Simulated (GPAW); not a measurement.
Computed results, one entry a study.

### CN in line between two Sb chains: transmission at several levels

The cell holds 10 atoms: 8 Sb, 1 C and 1 N. Its edges and angles: a = 9.000 Å, b = 9.000 Å, c = 24.346 Å, α = 90.0°, β = 90.0°, γ = 90.0°. Regions: left lead, 4 atoms (4 Sb); channel, 2 atoms (1 C and 1 N); right lead, 4 atoms (4 Sb). Vacuum lies along a and b. The structure is stacked along c, and the current runs across the ab planes.

```xyz
10
Lattice="9.0000 0.0000 0.0000 0.0000 9.0000 0.0000 0.0000 0.0000 24.3459" Properties=species:S:1:pos:R:3
Sb    4.5000    4.5000    1.3750
Sb    4.5000    4.5000    4.1250
Sb    4.5000    4.5000    6.8750
Sb    4.5000    4.5000    9.6250
C     4.5000    4.5000   11.5950
N     4.5000    4.5000   12.7750
Sb    4.5000    4.5000   14.7209
Sb    4.5000    4.5000   17.4709
Sb    4.5000    4.5000   20.2209
Sb    4.5000    4.5000   22.9709
```

- method: GPAW LCAO, PAW setups; Landauer transmission from Green's functions with principal layers (ASE), zero bias (and 1 further level or step)
- program: GPAW 26.7.0
- settings of one run: DZP basis, PBE, grid spacing 0.18 Å, smearing width 0.1 eV, energies (-2, 2, 0.05) eV, broadening 0.0001 eV, 1×1×3 SCF mesh, 20 k-points along the leads, period 5.5 Å, temperature 200 K, bias (0.1, 0.2, 0.5, 1, 1.5, 2) V
- cost: 6 runs, 3.5 min in all on 1 thread of Arm Neoverse V2, shared host (the runs of this entry)
- notes: The geometry was built from estimated bond lengths and not relaxed, so the numbers describe this model structure. The run had no spin polarisation, so a magnetic state, which chains and small molecules with open shells often have, wasn’t tested. Spin-orbit coupling is left out, which matters for the heavy atoms here. The currents use the zero-bias T(E) throughout, which holds only while the bias is small against the distance to the nearest feature.
- conductance: 1.91 G₀
- transmission at the Fermi level, mean of the spins: 1.91
- thermopower: about 0 (under 1.5 μV/K)

In the dzp basis the junction conducts 1.91 G₀ at 200 K, with T = 1.91 a spin at the Fermi level; the sz basis reaches that conductance within 10 %. At the Fermi level the three most open eigenchannels pass 0.92, 0.92 and 0.060.

[Logs are printed without paths, hosts, clocks, repeated set-up lines and the standing remarks that a program may print on its own settings, such as how far it seeks lower states.]

[Hosts, paths, dates, database ids (printed as entryN), source tags and the programs' standing remarks are cut or masked in the printed files.]
